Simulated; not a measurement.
# Simulated STM of V monolayer on Be(0001), started ferromagnetic, part 2 of 4

What would an STM show on V monolayer on Be(0001), started ferromagnetic at several biases?

Plane-wave DFT, PBE, built-in PAW (the session's first sound run).

So far. Step 2 (Relaxation): The work function of the upper face is 6.00 eV.

## (3) Band densities for the images

This step: plane-wave DFT, PBE, built-in PAW; Tersoff-Hamann images.

In the Tersoff-Hamann model the current follows the density of the states between the Fermi level and the bias, at the tip's place. That density is a faint tail, so the mesh is dense, empty bands are added and converged tightly, and narrow windows give the spectrum.

File input.yaml:

```yaml
crystal:
  lattice:
    - [4.58, 0.0, 0.0]
    - [1.145, 1.9831981747, 0.0]
    - [0.0, 0.0, 24.17686]
  atoms:
    - { symbol: Be, position: [0.0, 0.0, 0.3515758457] }
    - { symbol: Be, position: [0.5, 0.0, 0.3515758457] }
    - { symbol: Be, position: [0.33333333, 0.66666667, 0.4257879228] }
    - { symbol: Be, position: [0.83333333, 0.66666667, 0.4257879228] }
    - { symbol: Be, position: [-6.5e-09, 6.5e-09, 0.5004815443] }
    - { symbol: Be, position: [0.4999999935, 6.5e-09, 0.5004815443] }
    - { symbol: Be, position: [0.3333333176, 0.6666666824, 0.5755341941] }
    - { symbol: Be, position: [0.8333333176, 0.6666666824, 0.5755341941] }
    - { symbol: V, position: [-2.07e-08, 2.07e-08, 0.6643789902], spin: 3.0 }
    - { symbol: V, position: [0.4999999793, 2.07e-08, 0.6643789902], spin: 3.0 }
magnetization:
  spin_polarized: true
kpoints:
  mp_grid: { grid: [18, 30, 1] }
hamiltonian:
  xc: pbe
scf:
  occupations: { method: fermi_dirac, width: 0.05 }
  convergence: { dr2_threshold: 1.0e-09 }
  n_extra_bands: 22
efield:
  axis: 3
  dipole_correction: true
  ramp_position: 0.97
  ramp_width: 0.06
output:
  band_densities:
    - { e_range: [-0.05, 0] }
    - { e_range: [-0.4, 0] }
    - { e_range: [-1.2, 0] }
    - { e_range: [0, 0.05] }
    - { e_range: [0, 0.4] }
    - { e_range: [0, 1.2] }
    - { e_range: [-2.0, -1.8] }
    - { e_range: [-1.8, -1.6] }
    - { e_range: [-1.6, -1.4] }
    - { e_range: [-1.4, -1.2] }
    - { e_range: [-1.2, -1.0] }
    - { e_range: [-1.0, -0.8] }
    - { e_range: [-0.8, -0.6] }
    - { e_range: [-0.6, -0.4] }
    - { e_range: [-0.4, -0.2] }
    - { e_range: [-0.2, 0.0] }
    - { e_range: [0.0, 0.2] }
    - { e_range: [0.2, 0.4] }
    - { e_range: [0.4, 0.6] }
    - { e_range: [0.6, 0.8] }
    - { e_range: [0.8, 1.0] }
    - { e_range: [1.0, 1.2] }
    - { e_range: [1.2, 1.4] }
    - { e_range: [1.4, 1.6] }
    - { e_range: [1.6, 1.8] }
    - { e_range: [1.8, 2.0] }
  band_residual_tolerance: 0.0001
  dos: { projected: true, e_range: [-5, 4] }
  write_potential: true
  write_density: true
  volumetric_format: npy
```

Command:

```bash
$ dft run input.yaml --threads 4 --pin off --max-ram 6144MiB --backend cpu --events-out ev --progress --plain --runs-dir out
```

Numbers of over 12 decimals in the logs are rounded to 6 here.

The log of the run:

```text
Warning: crystal.symmetry: narrowed to the stabiliser of the k-point mesh — unitary ops 4 → 2; excluded 2 operations that carry a point of the 18×30×1 mesh (shift [0, 0, 0]) off the mesh (the run samples exactly the mesh kpoints.mp_grid names, as under crystal.symmetry.detect: false, and its converged state has the mesh's symmetry, not the crystal's; ε∞, the Born charges and the force constants of a linear response (`dielectric:` by the response, `phonons.method: dfpt`) are averaged over those of the crystal's operations that the state keeps within a tolerance, where `mesh_tensors`, `unaveraged_element` or `gamma_mean_max_change_ev_ang2` stands beside them; [rest of the remark cut]
[...]
Crystal: 10 atoms, lattice volume = 219.600 Å³
Basis set: ecut = 420 eV, 4315 PW (Γ)
Bands: 43, of which v1, the nominal top of the filled ones, is band 21 counted from 1 (20 counted from 0)
Symmetry: 2 space group operations
k-points: 272 of 540 (time reversal used)
[...]
Starting moments: Σ|m| = 6 μB on 2 of 10 sites
[...]
SCF iter   1: F=—  HF=-6563.584935 eV  |F-HF|=—  |Δ(HF+E_count)|=         —  Δρ=7.29e-2 (↑7.29e-2 ↓5.59e-2)  dr2=1.28e1  dr2_m=7.89e0  M=1.500 μB ∫|m|=1.655 μB  β_m=0.40  ethr=3.10e-3  p=0.000 e·Å  D=2.58e-7 V/Å  ΔV_dip=-0.00 eV  dr2_dipole=3.60e-1  V_vac-E_F(+/−)=8.88/8.88 eV  ⟨swp⟩=11.1  Hψ=174635  notcnv=0  defer=2572
[...]
SCF iter  15: F=-6563.005720 eV  HF=-6563.005720 eV  |F-HF|=3.64e-12  |Δ(HF+E_count)|=  4.55e-11  Δρ=6.31e-8 (↑6.31e-8 ↓6.14e-8)  dr2=2.04e-11  dr2_m=4.80e-12  M=0.000 μB ∫|m|=0.000 μB  ethr=1.00e-12  p=-0.036 e·Å  D=-2.95e-2 V/Å  ΔV_dip=0.71 eV  dr2_dipole=3.05e-12  V_vac-E_F(+/−)=6.03/5.32 eV  ⟨swp⟩=19.6  Hψ=184835  notcnv=0
SCF 1 converged in 15 iterations: F = -6563.005720 eV  dr2 = 2.04e-11
[...]
WARN: The output density's exchange-correlation potential varies sharply where the density is thin. Do not read a vacuum level from v_tot or v_xc, or from such a field of the output density. On a cell that repeats whose density bears no net charge and no dipole along the vacuum's axis use v_es (v_loc + v_h of the components); under efield.dipole_correction with no amplitude use v_es + v_field, which holds any externa [...]
SCF converged after 15 iterations
Magnetization: 0.0000 μB (21.0000 up, 21.0000 down)
Absolute magnetization: 0.0000 μB (∫|ρ↑−ρ↓|, with the PAW one-centre terms)
[...]
Per-site moments (μB) at R_I (Å): [(-4.341937224265531e-8, 0.919351), (-4.341937224265531e-8, 0.919351), (-1.5456735832194047e-8, 0.919351), (-1.545673583219405e-8, 0.919351), (-2.288067928926482e-9, 0.923222), (-2.288067928926476e-9, 0.923222), (-4.944300617180235e-8, 0.926113), (-4.944300617180236e-8, 0.926113), (6.69957710293509e-7, 0.944625), (6.699577102935091e-7, 0.944625)]
Free energy (F): -6563.005720 eV
[...]
Internal energy: -6562.977440 eV  (E = F + TS)
E sigma→0 (E₀):  -6562.991580 eV
Entropy (-TS):   -0.028281 eV (-2.828 meV/atom)
Fermi energy:    0.976987 eV
Dipole field:    D = -0.029522 V/Å  (p = -0.035827 e·Å, saw-weighted, corrected)
Work function:   Φ+ = 6.0327 eV   Φ− = 5.3189 eV
[...]
--- Band table (eV; the first three rows and the last of 544) ---
  k-point 0 ↑: bands = [... 17 lower, -1.4061, -1.3268, -0.8715, 0.4457, 1.4268, 1.4270, 2.6932, 3.4449, ... 18 higher]
  k-point 1 ↑: bands = [... 17 lower, -1.3690, -1.2534, -0.8109, 0.4542, 1.3827, 1.4720, 2.6897, 3.4153, ... 18 higher]
  k-point 2 ↑: bands = [... 17 lower, -1.2582, -1.0553, -0.6299, 0.4764, 1.2574, 1.6061, 2.6781, 3.2897, ... 18 higher]
  k-point 271 ↓: bands = [... 17 lower, -0.2190, 1.0311, 1.0311, 1.4394, 1.4394, 1.8266, 1.8266, 3.2641, ... 18 higher]
--- Band densities, each state counted as filled ---
  window                                       electrons  max residual (eV)  cut levels
  e_range: [-0.05, 0]                0.085185 + 0.085185             2.4e-6           0
  e_range: [-0.4, 0]                 0.788889 + 0.788889             3.6e-6           0
  e_range: [-1.2, 0]                 2.850000 + 2.850000             3.6e-6           0
  e_range: [0, 0.05]                 0.081481 + 0.081481             4.3e-6           0
  e_range: [0, 0.4]                  0.592593 + 0.592593             7.7e-6           0
  e_range: [0, 1.2]                  1.803704 + 1.803704             5.0e-5           0
  e_range: [-2, -1.8]                0.527778 + 0.527778             2.4e-6           0
  e_range: [-1.8, -1.6]              0.500000 + 0.500000             2.6e-6           0
  e_range: [-1.6, -1.4]              0.396296 + 0.396296             2.3e-6           0
  e_range: [-1.4, -1.2]              0.277778 + 0.277778             2.1e-6           0
  e_range: [-1.2, -1]                0.300000 + 0.300000             2.1e-6           0
  e_range: [-1, -0.8]                0.285185 + 0.285185             1.6e-6           0
  e_range: [-0.8, -0.6]              0.711111 + 0.711111             2.5e-6           0
  e_range: [-0.6, -0.4]              0.764815 + 0.764815             3.1e-6           0
  e_range: [-0.4, -0.2]              0.411111 + 0.411111             3.6e-6           0
  e_range: [-0.2, 0]                 0.377778 + 0.377778             3.3e-6           0
  e_range: [0, 0.2]                  0.296296 + 0.296296             5.1e-6           0
  e_range: [0.2, 0.4]                0.296296 + 0.296296             7.7e-6           0
  e_range: [0.4, 0.6]                0.359259 + 0.359259             4.0e-5           0
  e_range: [0.6, 0.8]                0.262963 + 0.262963             4.6e-5           0
  e_range: [0.8, 1]                  0.274074 + 0.274074             5.0e-5           0
  e_range: [1, 1.2]                  0.314815 + 0.314815             4.0e-5           0
  e_range: [1.2, 1.4]                0.333333 + 0.333333             4.6e-5           0
  e_range: [1.4, 1.6]                0.466667 + 0.466667             4.6e-5           0
  e_range: [1.6, 1.8]                0.457407 + 0.457407             3.5e-5           0
  e_range: [1.8, 2]                  0.437037 + 0.437037             4.3e-5           0
```

Elapsed: 3.4 min, on 4 threads of Arm Neoverse V2, shared host; peak memory 4.9 GiB; 13 min of CPU time.

Numbers from this step:

- energy at zero smearing: -6562.9916 eV
- work function, upper face: 6.033 eV
- work function, lower face: 5.319 eV
- dipole along the normal: -0.03583 e·Å
- decay constant at -0.05 V: 1.473 Å⁻¹
- decay constant at -0.4 V: 1.408 Å⁻¹
- decay constant at -1.2 V: 1.318 Å⁻¹
- decay constant at +0.05 V: 1.463 Å⁻¹
- decay constant at +0.4 V: 1.479 Å⁻¹
- decay constant at +1.2 V: 1.502 Å⁻¹
- step between the vacuum levels: 0.7138 eV

Tip height over the top atom over a1 and a2. Constant current at the density 7.995e-06 e/Å^3, sample bias +0.4 V.

Ten even steps from '_' (3.494 Å) to '@' (3.507 Å):
```
____::--++==--..____::--++==--..
____..--====--..____..--====--..
....::----==----....::----==----
----------====------------====--
====------==========------======
++++++++========++++++++========
********++====++********++====++
**##%%##**==--==**##%%##**==--==
**%%@@%%**==--==**%%@@%%**==--==
++##@@@@##++----++##@@@@##++----
==**@@@@##++----==**@@@@##++----
--**%%@@%%++--..--**%%@@%%++--..
..==**%%##++::__..==**%%##++::__
__--++####++::____--++####++::__
__..==****++--____..==****++--__
____--++**++--______--++**++--__
```
Columns: a1 from 0 to 0.938; rows upwards: a2 from 0 to 0.938.

Tip height over the top atom over a1 and a2. Constant current at the density 2.600e-05 e/Å^3, sample bias +1.2 V, tip polarisation 0.4 along the up spin.

Ten even steps from '_' (3.488 Å) to '@' (3.506 Å):
```
__..--##%%%%++::__..--##%%%%++::
....--**%%%%**--....--**%%%%**--
::..--**%%@@##++::..--**%%@@##++
------**%%@@%%**------**%%@@%%**
**==++**%%@@@@##**==++**%%@@@@##
##****##%%@@@@%%##****##%%@@@@%%
%%######%%@@@@@@%%######%%@@@@@@
%%%%%%%%%%%%@@%%%%%%%%%%%%%%@@%%
%%%%%%%%%%%%%%%%%%%%%%%%%%%%%%%%
##%%@@@@%%########%%@@@@%%######
**##@@@@%%##++++**##@@@@%%##++++
++**%%@@%%**==--++**%%@@%%**==--
--++##@@%%**--::--++##@@%%**--::
..--**%%%%**--....--**%%%%**--..
__::++%%%%##--..__::++%%%%##--..
__..==##%%##==..__..==##%%##==..
```
Columns: a1 from 0 to 0.938; rows upwards: a2 from 0 to 0.938.

Tip height over the top atom over a1 and a2. Constant current at the density 1.290e-06 e/Å^3, sample bias -0.05 V.

Ten even steps from '_' (3.495 Å) to '@' (3.508 Å):
```
______....____________....______
::....____......::....____......
----::..__..::------::..__..::--
++==--::..::--==++==--::..::--==
****==--::::--******==--::::--**
%%##**==----==**%%##**==----==**
@@@@##++----==**@@@@##++----==**
@@@@@@**------**@@@@@@**------**
%%@@@@##==----**%%@@@@##==----**
##@@@@##==----==##@@@@##==----==
**%%%%**==::::--**%%%%**==::::--
==**##**==::__::==**##**==::__::
--==**++--..____--==**++--..____
..--====--..____..--====--..____
__..----::________..----::______
____..::..__________..::..______
```
Columns: a1 from 0 to 0.938; rows upwards: a2 from 0 to 0.938.

Tip height over the top atom over a1 and a2. Constant current at the density 1.290e-06 e/Å^3, sample bias -0.05 V, tip polarisation 0.4 along the up spin.

Ten even steps from '0' (3.495 Å) to '9' (3.508 Å):
```
0001100000011000
2110011121100111
3321012333210123
5432123454321234
6643223666432236
8764334687643346
9975334699753346
9996333699963336
8997433689974336
7997433479974334
6886422368864223
4676420246764202
3465310034653100
1344310013443100
0133200001332000
0012100000121000
```
Columns: a1 from 0 to 0.938; rows upwards: a2 from 0 to 0.938.

Density over a1 and a2. Constant height 3.5 Å over the top atom, sample bias -1.2 V, tip polarisation 0.4 along the up spin.

Ten even steps from '0' (4.83 × 1e-4 e/Å³) to '9' (4.86 × 1e-4 e/Å³):
```
0036874100368741
1125886211258862
2125897421258974
4235898642358986
5446899754468997
7556899875568998
7777899877778998
8888888888888888
7888877778888777
7899865578998655
5789864457898644
3589853235898532
2478852124788521
1258852112588521
0147863001478630
0136863101368631
```
Columns: a1 from 0 to 0.938; rows upwards: a2 from 0 to 0.938.

Table of local density of states 4 A over the top atom by energy, zero at the Fermi level; values in e/(Å³ eV):

| energy (eV) | mean over the cell | over the first top atom | over the second top atom | over V (atom 9) | over Be (atom 7) |
| --- | --- | --- | --- | --- | --- |
| -1.90 | 2.6e-6 | 2.3e-6 | 2.3e-6 | 2.3e-6 | 2.7e-6 |
| -1.70 | 1.9e-6 | 1.8e-6 | 1.8e-6 | 1.8e-6 | 2.0e-6 |
| -1.50 | 1.4e-6 | 1.3e-6 | 1.3e-6 | 1.3e-6 | 1.5e-6 |
| -1.30 | 2.3e-7 | 1.8e-7 | 1.8e-7 | 1.8e-7 | 2.6e-7 |
| -1.10 | 2.4e-6 | 2.3e-6 | 2.3e-6 | 2.3e-6 | 2.5e-6 |
| -0.90 | 7.1e-6 | 6.9e-6 | 6.9e-6 | 6.9e-6 | 7.2e-6 |
| -0.70 | 5.9e-5 | 5.8e-5 | 5.8e-5 | 5.8e-5 | 5.9e-5 |
| -0.50 | 5.5e-4 | 5.5e-4 | 5.5e-4 | 5.5e-4 | 5.5e-4 |
| -0.30 | 3.2e-5 | 3.2e-5 | 3.2e-5 | 3.2e-5 | 3.2e-5 |
| -0.10 | 1.0e-5 | 1.0e-5 | 1.0e-5 | 1.0e-5 | 1.0e-5 |
| -0.03 | 6.0e-6 | 5.9e-6 | 5.9e-6 | 5.9e-6 | 6.0e-6 |
| 0.03 | 5.0e-6 | 5.0e-6 | 5.0e-6 | 5.0e-6 | 5.1e-6 |
| 0.10 | 4.2e-6 | 4.2e-6 | 4.2e-6 | 4.2e-6 | 4.2e-6 |
| 0.30 | 5.0e-6 | 4.9e-6 | 4.9e-6 | 4.9e-6 | 5.0e-6 |
| 0.50 | 3.5e-6 | 3.4e-6 | 3.4e-6 | 3.4e-6 | 3.6e-6 |
| 0.70 | 5.3e-6 | 5.2e-6 | 5.2e-6 | 5.2e-6 | 5.4e-6 |
| 0.90 | 4.3e-6 | 4.2e-6 | 4.2e-6 | 4.2e-6 | 4.4e-6 |
| 1.10 | 6.8e-6 | 6.7e-6 | 6.7e-6 | 6.7e-6 | 7.0e-6 |
| 1.30 | 8.4e-6 | 8.5e-6 | 8.5e-6 | 8.5e-6 | 8.5e-6 |
| 1.50 | 9.7e-6 | 1.0e-5 | 1.0e-5 | 1.0e-5 | 9.9e-6 |
| 1.70 | 5.3e-6 | 6.5e-6 | 6.5e-6 | 6.5e-6 | 5.9e-6 |
| 1.90 | 6.6e-6 | 7.5e-6 | 7.5e-6 | 7.5e-6 | 6.2e-6 |

Spin polarisation of the vacuum states at 4 A against energy, zero at the Fermi level:

| energy (eV) | mean over the cell | over the first top atom | over the second top atom | over V (atom 9) | over Be (atom 7) |
| --- | --- | --- | --- | --- | --- |
| -1.90 | 5.5e-6 | 6.0e-6 | 6.0e-6 | 6.0e-6 | 5.3e-6 |
| -1.70 | 4.8e-6 | 5.2e-6 | 5.2e-6 | 5.2e-6 | 4.6e-6 |
| -1.50 | 5.6e-6 | 5.9e-6 | 5.9e-6 | 5.9e-6 | 5.1e-6 |
| -1.30 | 2.6e-6 | 4.4e-6 | 4.4e-6 | 4.4e-6 | 8.9e-7 |
| -1.10 | 1.8e-6 | 1.9e-6 | 1.9e-6 | 1.9e-6 | 1.7e-6 |
| -0.90 | 2.4e-6 | 2.4e-6 | 2.4e-6 | 2.4e-6 | 2.3e-6 |
| -0.70 | 1.4e-6 | 1.3e-6 | 1.3e-6 | 1.3e-6 | 1.4e-6 |
| -0.50 | -1.2e-6 | -1.2e-6 | -1.2e-6 | -1.2e-6 | -1.2e-6 |
| -0.30 | 2.3e-6 | 2.2e-6 | 2.2e-6 | 2.2e-6 | 2.3e-6 |
| -0.10 | 5.3e-7 | 5.0e-7 | 5.0e-7 | 5.0e-7 | 5.5e-7 |
| -0.03 | -1.7e-6 | -1.8e-6 | -1.8e-6 | -1.8e-6 | -1.7e-6 |
| 0.03 | -1.6e-6 | -1.5e-6 | -1.5e-6 | -1.5e-6 | -1.5e-6 |
| 0.10 | -4.8e-7 | -3.0e-7 | -3.0e-7 | -3.0e-7 | -7.2e-7 |
| 0.30 | -8.9e-7 | -6.8e-7 | -6.8e-7 | -6.8e-7 | -9.5e-7 |
| 0.50 | -1.5e-6 | 1.5e-6 | 1.5e-6 | 1.5e-6 | -3.7e-6 |
| 0.70 | -1.1e-5 | -8.2e-6 | -8.2e-6 | -8.2e-6 | -1.1e-5 |
| 0.90 | -3.2e-6 | -8.6e-6 | -8.6e-6 | -8.6e-6 | 3.6e-6 |
| 1.10 | -7.9e-6 | -1.1e-5 | -1.1e-5 | -1.1e-5 | -8.2e-6 |
| 1.30 | -3.9e-6 | -3.7e-6 | -3.7e-6 | -3.7e-6 | -4.3e-6 |
| 1.50 | -2.0e-6 | -3.8e-7 | -3.8e-7 | -3.8e-7 | -2.8e-6 |
| 1.70 | -2.4e-6 | -7.7e-7 | -7.7e-7 | -7.7e-7 | -4.3e-6 |
| 1.90 | -8.0e-7 | 8.9e-7 | 8.9e-7 | 8.9e-7 | 2.5e-7 |

States from 0 to 1.2 eV. Planar mean of the window's density against height over the top atom:

| height over the top atom (Å) | planar mean of the window's density (e/Å³) |
| --- | --- |
| 1.50 | 0.00806 |
| 1.75 | 0.00414 |
| 2.00 | 0.00206 |
| 2.25 | 0.00101 |
| 2.50 | 4.9e-4 |
| 2.75 | 2.4e-4 |
| 3.00 | 1.1e-4 |
| 3.25 | 5.4e-5 |
| 3.50 | 2.6e-5 |
| 3.75 | 1.2e-5 |
| 4.00 | 5.8e-6 |
| 4.25 | 2.7e-6 |
| 4.50 | 1.3e-6 |
| 4.75 | 6.0e-7 |
| 5.00 | 2.8e-7 |
| 5.25 | 1.3e-7 |
| 5.50 | 6.0e-8 |
| 5.75 | 2.8e-8 |
| 6.00 | 1.3e-8 |
| 6.25 | 5.9e-9 |
| 6.50 | 2.8e-9 |
| 6.75 | 1.3e-9 |

Projected DOS per atom over height of the atomic layer and energy from the Fermi level. Layers: Be2 Be2 Be2 Be2 V2 from below.

Values in states/eV, 22 rows by 5 columns, each cell a mean:
```
0.10 0.17 0.07 0.04 0.63
0.08 0.06 0.10 0.09 1.34
0.20 0.09 0.15 0.22 1.80
0.06 0.07 0.05 0.19 1.54
0.02 0.03 0.06 0.07 1.45
0.02 0.03 0.10 0.06 1.41
0.02 0.03 0.03 0.03 1.28
0.02 0.02 0.01 0.02 1.02
0.03 0.03 0.02 0.02 1.10
0.05 0.03 0.03 0.02 1.07
0.08 0.07 0.05 0.06 1.77
0.14 0.12 0.08 0.05 1.52
0.10 0.09 0.06 0.04 0.48
0.13 0.12 0.06 0.06 0.93
0.21 0.12 0.08 0.09 1.58
0.18 0.11 0.10 0.06 1.45
0.18 0.09 0.11 0.06 1.16
0.20 0.12 0.11 0.09 1.15
0.18 0.13 0.13 0.11 0.75
0.18 0.15 0.17 0.14 0.48
0.18 0.16 0.17 0.17 0.25
0.18 0.16 0.18 0.18 0.18
```
Columns: height of the atomic layer (Å) from 8.5 to 16.1 (not evenly spaced); rows upwards: energy from the Fermi level (eV) from -4.97 to 3.92.

Band density in the ca plane at fractional y = 0.000, with atoms of Be and V within 0.2 Å of it.

Values in units of 1e-2 Å⁻³, 7 rows by 16 columns, each cell a mean:
```
0.1 0.2 0.1 0.1 0.1 0.1 0.1 0.1 0.6 1.7 0.1 0.0 0.0 0.0 0.0 0.0
0.1 0.2 0.1 0.1 0.1 0.1 0.1 0.1 0.2 0.4 0.1 0.0 0.0 0.0 0.0 0.0
0.1 0.2 0.1 0.1 0.1 0.1 0.1 0.1 0.4 1.2 0.1 0.0 0.0 0.0 0.0 0.0
0.1 0.1 0.1 0.2 0.1 0.1 0.1 0.1 1.0 2.8 0.1 0.0 0.0 0.0 0.0 0.0
0.1 0.2 0.1 0.1 0.1 0.1 0.1 0.1 0.3 0.7 0.1 0.0 0.0 0.0 0.0 0.0
0.1 0.2 0.1 0.1 0.1 0.1 0.1 0.1 0.2 0.5 0.1 0.0 0.0 0.0 0.0 0.0
0.1 0.1 0.1 0.2 0.1 0.1 0.1 0.1 0.8 2.5 0.1 0.0 0.0 0.0 0.0 0.0
```
Columns run along c (16.0 Å, from fractional 0.29 to 0.95 of the cell), rows up along a (4.6 Å). Atoms in or near the plane, at fractional coordinates: Be at (0.35, 0.00), Be at (0.35, 0.50), Be at (0.50, 0.00), Be at (0.50, 0.50), V at (0.66, 0.00), V at (0.66, 0.50).

Band density in the ca plane at fractional y = 0.000, with atoms of Be and V within 0.2 Å of it.

Ten steps, logarithmic in the rise over the least value, from '0' (0.00 Å⁻³) to '9' (0.43 Å⁻³), each cell a mean:
```
01232222333222111112223589753210000000000000
01233222232222221111222357532110000000000000
01233222222111221111111345432110000000000000
01233222222212221111112356532110000000000000
01233222333222211112223478643210000000000000
01232222333222111112234689863210000000000000
01232222333222111112223589753210000000000000
01233222232222221111222357542110000000000000
01233222222111221111111345432110000000000000
01233222222211221111112356532110000000000000
01233222333222221112223468643210000000000000
01232223333222111112234689863210000000000000
```
Columns run along c (16.0 Å, from fractional 0.29 to 0.95 of the cell), rows up along a (4.6 Å). Atoms in or near the plane, at fractional coordinates: Be at (0.35, 0.00), Be at (0.35, 0.50), Be at (0.50, 0.00), Be at (0.50, 0.50), V at (0.66, 0.00), V at (0.66, 0.50).

[end of part 2 of 4]

[Logs are printed without paths, hosts, clocks, repeated set-up lines and the standing remarks that a program may print on its own settings, such as how far it seeks lower states.]

[Hosts, paths, dates, database ids (printed as entryN), source tags and the programs' standing remarks are cut or masked in the printed files.]
